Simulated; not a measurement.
# Simulated STM of 1T-SnO2 on Pd(111), part 2 of 2

Aim: Tersoff-Hamann images and vacuum spectra of 1T-SnO2 on Pd(111).

Plane-wave DFT, PBE-D3(BJ), built-in PAW (the session's first sound run).

So far, work function, upper face (eV): step 2 (relaxation) 5.35.

## Step 3: Band densities for the images (continued)

Band density in the ca plane at fractional y = 0.500, with atoms of Pd and O and Sn within 0.2 Å of it.

Ten steps, logarithmic in the rise over the least value, from '0' (0.0 Å⁻³) to '9' (1.2 Å⁻³), each cell a mean:
```
99841111111111125899864211000011110000000000
77531233211233213577653110000133210000000000
44212455422455421344322110000134210000000000
22113566422466431122221100000122110000000000
44312455422455421244321100000001000000000000
77531233211233213577652112111100000000000000
99851111111111124899873134321110000000000000
99852111101111125899974145431110000000000000
88641222111222224688763123211110000000000000
65422344322344322356532111111110000000000000
32212455422465421122221100111111000000000000
32212455422455421223221111110011100000000000
65422344322344322466542111100001100000000000
88741122111222114788763211110011100000000000
99852111111111125999974211111100000000000000
```
Columns run along c (16.0 Å, from fractional 0.30 to 0.88 of the cell), rows up along a (5.6 Å). Atoms in or near the plane, at fractional coordinates: Pd at (0.31, 0.00), Pd at (0.31, 0.50), Pd at (0.55, 0.00), Pd at (0.55, 0.50), O at (0.63, 0.50), Sn at (0.67, 0.17), O at (0.71, 0.83).

Band density in the ca plane at fractional y = 0.500, with atoms of Pd and O and Sn within 0.2 Å of it.

Ten steps, logarithmic in the rise over the least value, from '0' (0.0 Å⁻³) to '9' (2.2 Å⁻³), each cell a mean:
```
99841112111121125899863210000011100000000000
77531233211333213677753110000123210000000000
44322455422455422344432100000133210000000000
22213565422456531222221100000022100000000000
44322455422455422344431100000000000000000000
77631233211333223577752111111000000000000000
99841112111121124799963134321100000000000000
99852111110111124899973135431100000000000000
88741122211222124788863123211100000000000000
65422344322344322456542101111100000000000000
33212565422456421223321100011000000000000000
33212455422455421233321110100000000000000000
66422344322344322566542111100000000000000000
88741122211222124788863210100000000000000000
99852111111111125899964210000000000000000000
```
Columns run along c (16.0 Å, from fractional 0.30 to 0.88 of the cell), rows up along a (5.6 Å). Atoms in or near the plane, at fractional coordinates: Pd at (0.31, 0.00), Pd at (0.31, 0.50), Pd at (0.55, 0.00), Pd at (0.55, 0.50), O at (0.63, 0.50), Sn at (0.67, 0.17), O at (0.71, 0.83).

By hand: a state at energy E under a flat barrier decays with κ = 0.512 √(barrier in eV) Å⁻¹. For the window at +0.2 V the mean barrier is 5.39 − (+0.10) = 5.29 eV, so κ = 1.18 Å⁻¹ for states at the zone centre; the fit gives 1.19 Å⁻¹. The two agree.

Over the biases and setpoints the corrugation runs from 0.047 to 0.066 Å.

## Step 4: The same run with other settings

A run with a changed input: it repeats the earlier run that gave the images with kpoints.mp_grid.grid from [12, 12, 1] to [3, 3, 1]; its output block differs too.

Input file input.yaml:

```yaml
crystal:
  lattice:
    - [5.5772036004, 0.0, 0.0]
    - [-2.7886018002, 4.83, 0.0]
    - [0.0, 0.0, 27.8265320234]
  atoms:
    - { symbol: Pd, position: [0.0, 0.0, 0.3054638642] }
    - { symbol: Pd, position: [0.0, 0.5, 0.3054638642] }
    - { symbol: Pd, position: [0.5, 0.0, 0.3054638642] }
    - { symbol: Pd, position: [0.5, 0.5, 0.3054638642] }
    - { symbol: Pd, position: [0.3333333333, 0.1666666667, 0.3861743367] }
    - { symbol: Pd, position: [0.3333333333, 0.6666666667, 0.3861743367] }
    - { symbol: Pd, position: [0.8333333333, 0.1666666667, 0.3861743367] }
    - { symbol: Pd, position: [0.8333333333, 0.6666666667, 0.3861743367] }
[... 13 atom lines left out ...]
    - { symbol: Sn, position: [0.1661929907, 0.4999850194, 0.6723916749] }
    - { symbol: O, position: [0.5000304063, 0.8317991084, 0.7084693002] }
    - { symbol: O, position: [0.8317687022, 0.4999695937, 0.7084693002] }
    - { symbol: O, position: [0.1682008916, 0.1682312978, 0.7084693002] }
kpoints:
  mp_grid: { grid: [3, 3, 1] }
hamiltonian:
  xc: pbe
  dispersion: d3bj
scf:
  occupations: { method: fermi_dirac, width: 0.05 }
  convergence: { dr2_threshold: 1.0e-09 }
  n_extra_bands: 46
efield:
  axis: 3
  dipole_correction: true
  ramp_position: 0.97
  ramp_width: 0.06
output:
  band_densities: [{ e_range: [-0.7, 0] }, { e_range: [0, 0.7] }]
  write_potential: true
  write_density: true
  volumetric_format: npy
```

The run is started by

```bash
dft run input.yaml --threads 4 --pin off --max-ram 12288MiB --backend cpu --events-out ev --progress --plain --runs-dir out
```

Wall time 23 s (4 threads of Intel Xeon Platinum 8375C at 2.90GHz (Ice Lake), shared host); peak memory 2.4 GiB; 87 s of CPU time.

| quantity | this run | earlier run | difference |
| --- | --- | --- | --- |
| work function, upper face (eV) | 5.116 | 5.386 | -0.27 |
| work function, lower face (eV) | 5.156 | 5.248 | -0.093 |
| dipole along the normal (e·Å) | 0.005864 | -0.02044 | 0.026 |
| decay constant at -0.7 V (Å⁻¹) | 1.276 | 1.223 | 0.053 |
| corrugation at -0.7 V, setpoint from 3.5 Å (Å) | 0.1440 | 0.04910 | 0.095 |
| decay constant at +0.7 V (Å⁻¹) | 1.188 | 1.162 | 0.026 |
| corrugation at +0.7 V, setpoint from 3.5 Å (Å) | 0.07306 | 0.04657 | 0.026 |

What moves beyond 0.01 in its unit (for the dipole 0.5 % and 5e-5 e·Å, for corrugations under 0.1 Å a tenth of their size): dipole along the normal (+0.0263 e·Å), work function, upper face (-0.269 eV), corrugation at -0.7 V, setpoint from 3.5 Å (+0.0949 Å), work function, lower face (-0.0927 eV) and corrugation at +0.7 V, setpoint from 3.5 Å (+0.0265 Å), among others.

The change shows in the results, which are not taken further.

## Step 5: Varying the input

Another changed input: it repeats the earlier run that gave the images with scf.mixing.preconditioner to resta and total_charge to -1; its output block differs too.

Changes to input.yaml since step 4:

```diff
@@ -32,3 +32,3 @@
 kpoints:
-  mp_grid: { grid: [3, 3, 1] }
+  mp_grid: { grid: [12, 12, 1] }
 hamiltonian:
@@ -40,2 +40,3 @@
   n_extra_bands: 46
+  mixing: { preconditioner: resta }
 efield:
@@ -50 +51,2 @@
   volumetric_format: npy
+total_charge: -1
```

Elapsed: 0.03 s, on 4 threads; peak memory 0.043 GiB.

The program refused the input before any cycle.

The program's message: “Error: efield: with total_charge ≠ 0 without external_charges — the saw-weighted dipole of a charged cell depends on the ramp position (the isolated-slab reference a dipole correction restores does no …”

## Step 6: Summary of results

| Quantity | Value |
| --- | --- |
| work function | 5.39 eV |
| filled states, sample bias -0.2 V, setpoint the mean density at 3.5 Å | corrugation 0.066 Å, highest over O |
| filled states, sample bias -0.7 V, setpoint the mean density at 3.5 Å | corrugation 0.049 Å, highest over O |
| filled states, sample bias -1.5 V, setpoint the mean density at 3.5 Å | corrugation 0.050 Å, highest over O |
| empty states, sample bias +0.2 V, setpoint the mean density at 3.5 Å | corrugation 0.054 Å, highest over O |
| empty states, sample bias +0.7 V, setpoint the mean density at 3.5 Å | corrugation 0.047 Å, highest over O |
| empty states, sample bias +1.5 V, setpoint the mean density at 3.5 Å | corrugation 0.055 Å, highest over O |

The bright spots lie over O in the filled states and over O in the empty states, with corrugations from 0.047 to 0.066 Å. Between 3 and 5 Å the density falls as exp(−2κz) with κ from 1.13 to 1.24 Å⁻¹, so the current drops by a factor of 9.7 to 12 per ångström. The Tersoff-Hamann model takes an s-wave tip and leaves out forces between tip and sample. The metal is strained in the plane to fit the layer, and one registry was run. Spin-orbit coupling is left out, which matters for the bands of elements this heavy.

[Logs are printed without paths, hosts, clocks, repeated set-up lines and the standing remarks that a program may print on its own settings, such as how far it seeks lower states.]

[Hosts, paths, dates, database ids (printed as entryN), source tags and the programs' standing remarks are cut or masked in the printed files.]
